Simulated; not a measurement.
**λ, α²F and ρ(T) of TiMn2 in the C11b ordering**

Wanted: the electron–phonon coupling λ, α²F(ω) and the phonon-limited resistivity of TiMn2 in the C11b ordering, on meshes from cheap to dear.

Program: an electronic-structure code. Level of theory: DFT PBEsol, scalar-relativistic, plane waves, PAW. Results are calculated unless marked as measured.

This is a report of a sequence of runs, with most program output left out.

The structure was built from a prototype and need not be the compound's stable phase.

**1. Starting point**

Symmetry: I4/mmm, No. 139, tetragonal system. Conventional cell: a = 3.038 Å, b = 3.038 Å, c = 9.114 Å, α = 90.00°, β = 90.00°, γ = 90.00°. Ti has 8 Mn at 2.63 Å nearest. Nearest to Mn lie 4 Ti at 2.63 Å and 4 Mn at 2.63 Å. Farther neighbours are not listed.

**2. Quick single point**

One cheap point first: pressure, gap and cost.

Input file input.yaml:

```yaml
crystal:
  lattice:
    - [3.03786, 0.0, 0.0]
    - [0.0, 3.03786, 0.0]
    - [1.51893, 1.51893, 4.5568]
  atoms:
    - { symbol: Ti, position: [0.0, 0.0, 0.0] }
    - { symbol: Mn, position: [0.66666667, 0.66666667, 0.66666667], spin: 2.0 }
    - { symbol: Mn, position: [0.33333333, 0.33333333, 0.33333333], spin: 2.0 }
kpoints:
  mp_grid: { grid: [6, 6, 6] }
hamiltonian:
  xc: pbesol
scf:
  occupations: { method: gaussian, width: 0.1 }
  lower_state_search: "off"
output:
  forces: true
  stress: true
  eigenvalues: true
  populations: true
magnetization:
  spin_polarized: true
```

Started as:

```bash
$ dft run input.yaml --threads 4 --pin off --max-ram 8192MiB --backend cpu --events-out ev --progress --plain --runs-dir out
```

Run time: 3.5 s. Hardware: 4 threads of Arm Neoverse V1, shared host; peak memory 0.37 GiB; 12 s of CPU time.

This step gave:

```
pressure          : -27.29 GPa
volume per atom   : 14.02 Å³
metallic on mesh  : yes
gap on the k-mesh : 0 eV
```

The start is at -27 GPa on this mesh and has no gap.

**3. Rough relaxation**

The start is far from rest, so a relaxation with loose thresholds does the first part.

Input file input.yaml:

```yaml
crystal:
  lattice:
    - [3.03786, 0.0, 0.0]
    - [0.0, 3.03786, 0.0]
    - [1.51893, 1.51893, 4.5568]
  atoms:
    - { symbol: Ti, position: [0.0, 0.0, 0.0] }
    - { symbol: Mn, position: [0.66666667, 0.66666667, 0.66666667] }
    - { symbol: Mn, position: [0.33333333, 0.33333333, 0.33333333] }
kpoints:
  mp_grid: { grid: [8, 8, 8] }
hamiltonian:
  xc: pbesol
scf:
  occupations: { method: gaussian, width: 0.1 }
output:
  forces: true
  stress: true
  eigenvalues: true
relax:
  adjacent_minimum: "off"
  f_tol: 0.05
  max_steps: 80
  cell: { stress_tol: 0.5 }
```

Elapsed: 5.9 s, on 4 threads; peak memory 0.4 GiB.

The steps of the relaxation:

| step | energy less that of the first step (eV) | largest force component (eV/Å) | pressure (GPa) | volume (Å³) |
| --- | --- | --- | --- | --- |
| 1 | 0.0000 | 1.0349 | -27.12 | 42.05 |
| 2 | -0.6979 | 0.2097 | -3.75 | 36.25 |
| 3 | -0.7055 | 0.0711 | 1.55 | 35.45 |
| 4 | -0.7070 | 0.0008 | -0.02 | 35.68 |
| 5* | -0.7059 | 0.0010 | 0.00 | 35.68 |

Relaxation steps marked * repeat the geometry before them on a plane-wave basis chosen anew for their cell, so energy and pressure can jump there.

Forces are held to the 16 operations that the run works with; a distortion that breaks them can't arise in this run.

| conventional cell, symmetrised | before | after | change |
| --- | --- | --- | --- |
| a (Å) | 3.038 | 2.870 | -5.5 % |
| b (Å) | 3.038 | 2.870 | -5.5 % |
| c (Å) | 9.114 | 8.661 | -5.0 % |
| volume (Å³/atom) | 14.02 | 11.89 | -15.2 % |

The atoms that moved most (Å, as changes of fractional coordinates times the final cell):

| atom | dx | dy | dz | length |
| --- | --- | --- | --- | --- |
| Mn2 | 0.000 | 0.000 | -0.060 | 0.060 |
| Mn3 | 0.000 | 0.000 | 0.060 | 0.060 |

The relaxed structure:

```xyz
3
Lattice="2.8702 0.0000 0.0000 0.0000 2.8702 0.0000 1.4351 1.4351 4.3307" Properties=species:S:1:pos:R:3 pbc="T T T"
Ti    0.0000    0.0000    0.0000
Mn    2.8702    2.8702    2.8274
Mn    1.4351    1.4351    1.5033
```

Numbers from this step:

* pressure: -0.004394 GPa
* volume per atom: 11.89 Å³

The largest force is now 0.0010 eV/Å and the largest stress component 0.11 GPa.

**4. Relaxing cell and atoms**

Lattice constant and positions set the bands and the force constants, so the cell is relaxed first.

input.yaml, the sections that differ from step 3:

```yaml
crystal:
  lattice:
    - [2.8702371276, 0.0, 0.0]
    - [0.0, 2.8702371276, 0.0]
    - [1.4351185638, 1.4351185638, 4.3306682453]
  atoms:
    - { symbol: Ti, position: [0.0, 0.0, 0.0] }
    - { symbol: Mn, position: [0.6735642386, 0.6735642386, 0.6528715228] }
    - { symbol: Mn, position: [0.3264357614, 0.3264357614, 0.3471284772] }
kpoints:
  mp_grid: { grid: [10, 10, 10] }
relax:
  adjacent_minimum: "off"
  f_tol: 0.005
  max_steps: 80
  cell: { stress_tol: 0.05 }
# hamiltonian, scf, output: as in step 3
```

Elapsed: 6.2 s, on 4 threads; peak memory 0.42 GiB; 23 s of CPU time.

Little changed from the start: no atom moved by 0.005 Å and no cell edge by 0.1 %.

Numbers from this step:

| Property | Result |
| --- | --- |
| pressure | -0.001250 GPa |

The largest force is now 0.0020 eV/Å and the largest stress component 0.0063 GPa.

**5. Tight relaxation**

Residual forces and stress shift phonon frequencies, so the cell is relaxed again, with tight thresholds and the mesh and smearing of this input.

Input file input.yaml:

```yaml
crystal:
  lattice:
    - [2.8690850317, 0.0, 0.0]
    - [0.0, 2.8690850317, 0.0]
    - [1.4345425158, 1.4345425158, 4.3327619678]
  atoms:
    - { symbol: Ti, position: [0.0, 0.0, 0.0] }
    - { symbol: Mn, position: [0.6736099603, 0.6736099603, 0.6527800794] }
    - { symbol: Mn, position: [0.3263900397, 0.3263900397, 0.3472199206] }
kpoints:
  mp_grid: { grid: [12, 12, 12] }
hamiltonian:
  xc: pbesol
scf:
  occupations: { method: methfessel_paxton, width: 0.2 }
output:
  forces: true
  stress: true
  eigenvalues: true
relax:
  adjacent_minimum: "off"
  f_tol: 0.001
  max_steps: 60
  cell: { stress_tol: 0.01 }
```

It took 11 s on 4 threads; peak memory 0.46 GiB.

Little changed from the start: no atom moved by 0.005 Å and no cell edge by 0.1 %.

This step gave:

```
pressure        : -0.003129 GPa
volume per atom : 11.88 Å³
```

The largest force is now 1.5e-4 eV/Å and the largest stress component 0.0036 GPa, small enough for phonons.

**6. Phonons by linear response: q 2×2×2, k 6×6×6**

Before any scattering is computed, the phonons show whether the structure is a minimum.

Input file input.yaml:

```yaml
crystal:
  lattice:
    - [2.867631212, 0.0, 0.0]
    - [0.0, 2.867631212, 0.0]
    - [1.433815606, 1.433815606, 4.333630161]
  atoms:
    - { symbol: Ti, position: [0.0, 0.0, 0.0] }
    - { symbol: Mn, position: [0.6733431373, 0.6733431373, 0.6533137255] }
    - { symbol: Mn, position: [0.3266568627, 0.3266568627, 0.3466862745] }
kpoints:
  mp_grid: { grid: [6, 6, 6] }
hamiltonian:
  xc: pbesol
scf:
  occupations: { method: methfessel_paxton, width: 0.2 }
output:
  eigenvalues: true
phonons:
  method: dfpt
  qmesh: [2, 2, 2]
  temperatures: { t_max: 1000, t_step: 50 }
  qpath:
    path:
      - [[0.0, 0.0, 0.0], [0.5, 0.5, 0.5], [0.5, 0.5, 0.75], [0.5, 0.0, 0.5], [0.0, 0.0, 0.0], [0.0, 0.0, 0.5], [0.44526654, 0.0, 0.72263327]]
      - [[0.55473346, 0.0, 0.27736673], [0.0, 0.0, 0.0]]
      - [[0.5, 0.5, 0.5], [0.55473346, 0.44526654, 0.5]]
      - [[0.44526654, 0.44526654, 0.94526654], [0.0, 0.0, 0.5]]
    npoints: 10
```

Run time: 32 s. Hardware: 4 threads; peak memory 0.59 GiB; 2 min of CPU time.

This step gave:

* zero point energy: 0.1327 eV/cell
* share of imaginary modes in the plain interpolation between solved wavevectors: 0
* highest frequency, solved or plainly interpolated: 360.8 cm⁻¹
* Debye temperature (second moment): 455 K

Solved on the 2×2×2 mesh alone; all other wavevectors are interpolated. The phonon branches at the labelled points (cm⁻¹):

| point | branch 1 | branch 2 | branch 3 | branch 4 | branch 5 | branch 6 | branch 7 | branch 8 | branch 9 |
| --- | --- | --- | --- | --- | --- | --- | --- | --- | --- |
| Γ | 0 | 0 | 0 | 199 | 199 | 238 | 238 | 330 | 341 |
| halfway | 145 | 180 | 211 | 215 | 245 | 274 | 294 | 305 | 312 |
| X | 200 | 222 | 234 | 250 | 255 | 265 | 282 | 341 | 346 |
| halfway | 204 | 223 | 231 | 248 | 253 | 263 | 286 | 342 | 345 |
| P | 209 | 226 | 226 | 241 | 259 | 259 | 288 | 343 | 343 |
| halfway | 194 | 215 | 215 | 230 | 242 | 250 | 296 | 308 | 350 |
| N | 181 | 184 | 184 | 202 | 221 | 236 | 283 | 321 | 361 |
| halfway | 115 | 122 | 201 | 201 | 220 | 221 | 281 | 310 | 328 |
| Γ | 0 | 0 | 0 | 199 | 199 | 238 | 238 | 330 | 341 |
| halfway | 70 | 70 | 127 | 185 | 185 | 229 | 229 | 280 | 330 |
| M | 134 | 134 | 139 | 139 | 214 | 222 | 222 | 238 | 284 |
| halfway | 146 | 159 | 174 | 187 | 219 | 234 | 237 | 284 | 289 |
| S | 170 | 187 | 195 | 198 | 224 | 226 | 282 | 316 | 357 |
| jump to S0 | 170 | 187 | 195 | 198 | 224 | 226 | 282 | 316 | 357 |
| halfway | 122 | 124 | 206 | 211 | 216 | 225 | 290 | 322 | 324 |
| Γ | 0 | 0 | 0 | 199 | 199 | 238 | 238 | 330 | 341 |
| jump to X | 200 | 222 | 234 | 250 | 255 | 265 | 282 | 341 | 346 |
| halfway | 201 | 222 | 234 | 250 | 255 | 262 | 284 | 340 | 345 |
| R | 202 | 222 | 233 | 248 | 253 | 257 | 287 | 338 | 344 |
| jump to G | 202 | 222 | 233 | 248 | 253 | 257 | 287 | 338 | 344 |
| halfway | 183 | 196 | 196 | 197 | 231 | 239 | 266 | 291 | 291 |
| M | 134 | 134 | 139 | 139 | 214 | 222 | 222 | 238 | 284 |

Lowest modes at the softest wavevector of the mesh. The modes at q = (0.000, 0.000, 0.500) (shares of kinetic energy by element, %):

| mode | frequency (cm⁻¹) | Ti % | Mn % |
| --- | --- | --- | --- |
| 1 | 134.1 | 0 | 100 |
| 2 | 134.1 | 0 | 100 |
| 3 | 138.8 | 57 | 43 |
| 4 | 138.8 | 57 | 43 |
| 5 | 213.8 | 0 | 100 |
| 6 | 222.3 | 43 | 57 |

Displacements in mode 2 (134.1 cm⁻¹), the largest set to 1, in the home cell:
```
Ti1  0.00  0.00  0.00
Mn2 -1.00 -0.12  0.00
Mn3 -1.00 -0.12  0.00
```

Displacements in mode 4 (138.8 cm⁻¹), the largest set to 1, in the home cell:
```
Ti1  1.00  0.08  0.00
Mn2 -0.57 -0.05  0.00
Mn3  0.57  0.05  0.00
```

Among the solved wavevectors the lowest mode, translations apart, is 134 cm⁻¹, so these are real on this k mesh.

**7. Resistivity: q 2×2×2, k 6×6×6, scattering 12×12×12**

A first run on coarse meshes.

input.yaml: that of step 6 with these lines changed.

```diff
@@ -28 +28,5 @@
     npoints: 10
+  electrical_resistivity:
+    mesh: [12, 12, 12]
+    temperatures: [20.0, 50.0, 77.0, 100.0, 150.0, 200.0, 300.0, 400.0, 600.0, 800.0]
+  electron_occupations: "off"
```

The job ended after 2.6 min (4 threads; peak memory 1.5 GiB).

Numbers from this step:

- resistivity at 300 K: 17.55 μΩ cm, mean of the axes
- coupling constant λ: 0.3087
- density of states at the Fermi level: 1.226 states/eV a spin and cell
- log mean phonon energy ħω_log: 27.02 meV
- transport coupling constant λ_tr: 0.3077, 0.3077, 0.3232 (xx, yy, zz)
- Drude plasma energy: 4.656, 4.656, 3.826 eV (xx, yy, zz)
- resistivity times mean free path: 8.7, 8.7, 12.46 × 10⁻¹⁶ Ω m² (xx, yy, zz)
- second-moment phonon energy ħω₂: 28.65 meV, from the broadened α²F curve

The Eliashberg function α²F has structure finer than the step of the table below, so its rows give means over 2 meV, whole bins alone (the curve runs from 0.175 to 44.6 meV). Peaks (meV: height): α²F 25.3: 0.415, 28.5: 0.423, 35.5: 0.157, 39.7: 0.180; α²F tr 28.5: 0.458, 39.7: 0.168.

Table of Eliashberg function α²F by phonon energy; means over each step:

| phonon energy (meV) | α²F | α²F tr |
| --- | --- | --- |
| 2 | 7.5e-7 | 0 |
| 4 | 1.8e-4 | 9.8e-5 |
| 6 | 8.0e-4 | 4.7e-4 |
| 8 | 0.00187 | 0.00136 |
| 10 | 0.00396 | 0.00343 |
| 12 | 0.00693 | 0.00674 |
| 14 | 0.0109 | 0.0106 |
| 16 | 0.0180 | 0.0162 |
| 18 | 0.0313 | 0.0256 |
| 20 | 0.0602 | 0.0489 |
| 22 | 0.120 | 0.112 |
| 24 | 0.236 | 0.222 |
| 26 | 0.343 | 0.342 |
| 28 | 0.365 | 0.407 |
| 30 | 0.258 | 0.287 |
| 32 | 0.129 | 0.145 |
| 34 | 0.104 | 0.0985 |
| 36 | 0.117 | 0.125 |
| 38 | 0.111 | 0.114 |
| 40 | 0.131 | 0.124 |
| 42 | 0.0713 | 0.0774 |

Resistivity, by row:

| T (K) | ρ_xx (μΩ cm) | ρ_yy | ρ_zz | ρ by Ziman's lowest order, mean | ρ by relaxation times, mean | within 2 % of the coarser mesh |
| --- | --- | --- | --- | --- | --- | --- |
| 20 | 0.001404 | 0.001404 | 0.001882 | 0.003262 | 0.002507 | no |
| 50 | 0.1543 | 0.1543 | 0.2207 | 0.3076 | 0.186 | no |
| 77 | 0.9233 | 0.9233 | 1.362 | 1.507 | 1.091 | no |
| 100 | 2.101 | 2.101 | 3.135 | 3.053 | 2.482 | no |
| 150 | 5.365 | 5.365 | 8.093 | 6.946 | 6.355 | no |
| 200 | 8.727 | 8.727 | 13.21 | 10.87 | 10.34 | no |
| 300 | 14.99 | 14.99 | 22.68 | 18.31 | 17.75 | no |
| 400 | 20.79 | 20.79 | 31.36 | 25.34 | 24.57 | no |
| 600 | 31.85 | 31.85 | 47.63 | 39 | 37.46 | no |
| 800 | 42.66 | 42.66 | 63.21 | 52.89 | 49.95 | no |

By its own test the run is not converged in the mesh. λ = 0.309 and 17.6 μΩ cm at 300 K. The run's own test puts 22 % between its two finest meshes on the component of the resistivity at 300 K that moves most, so it is not converged.

(Continued in part 2 of 2.)

[Logs are printed without paths, hosts, clocks, repeated set-up lines and the standing remarks that a program may print on its own settings, such as how far it seeks lower states.]

[Hosts, paths, dates, database ids (printed as entryN), source tags and the programs' standing remarks are cut or masked in the printed files.]
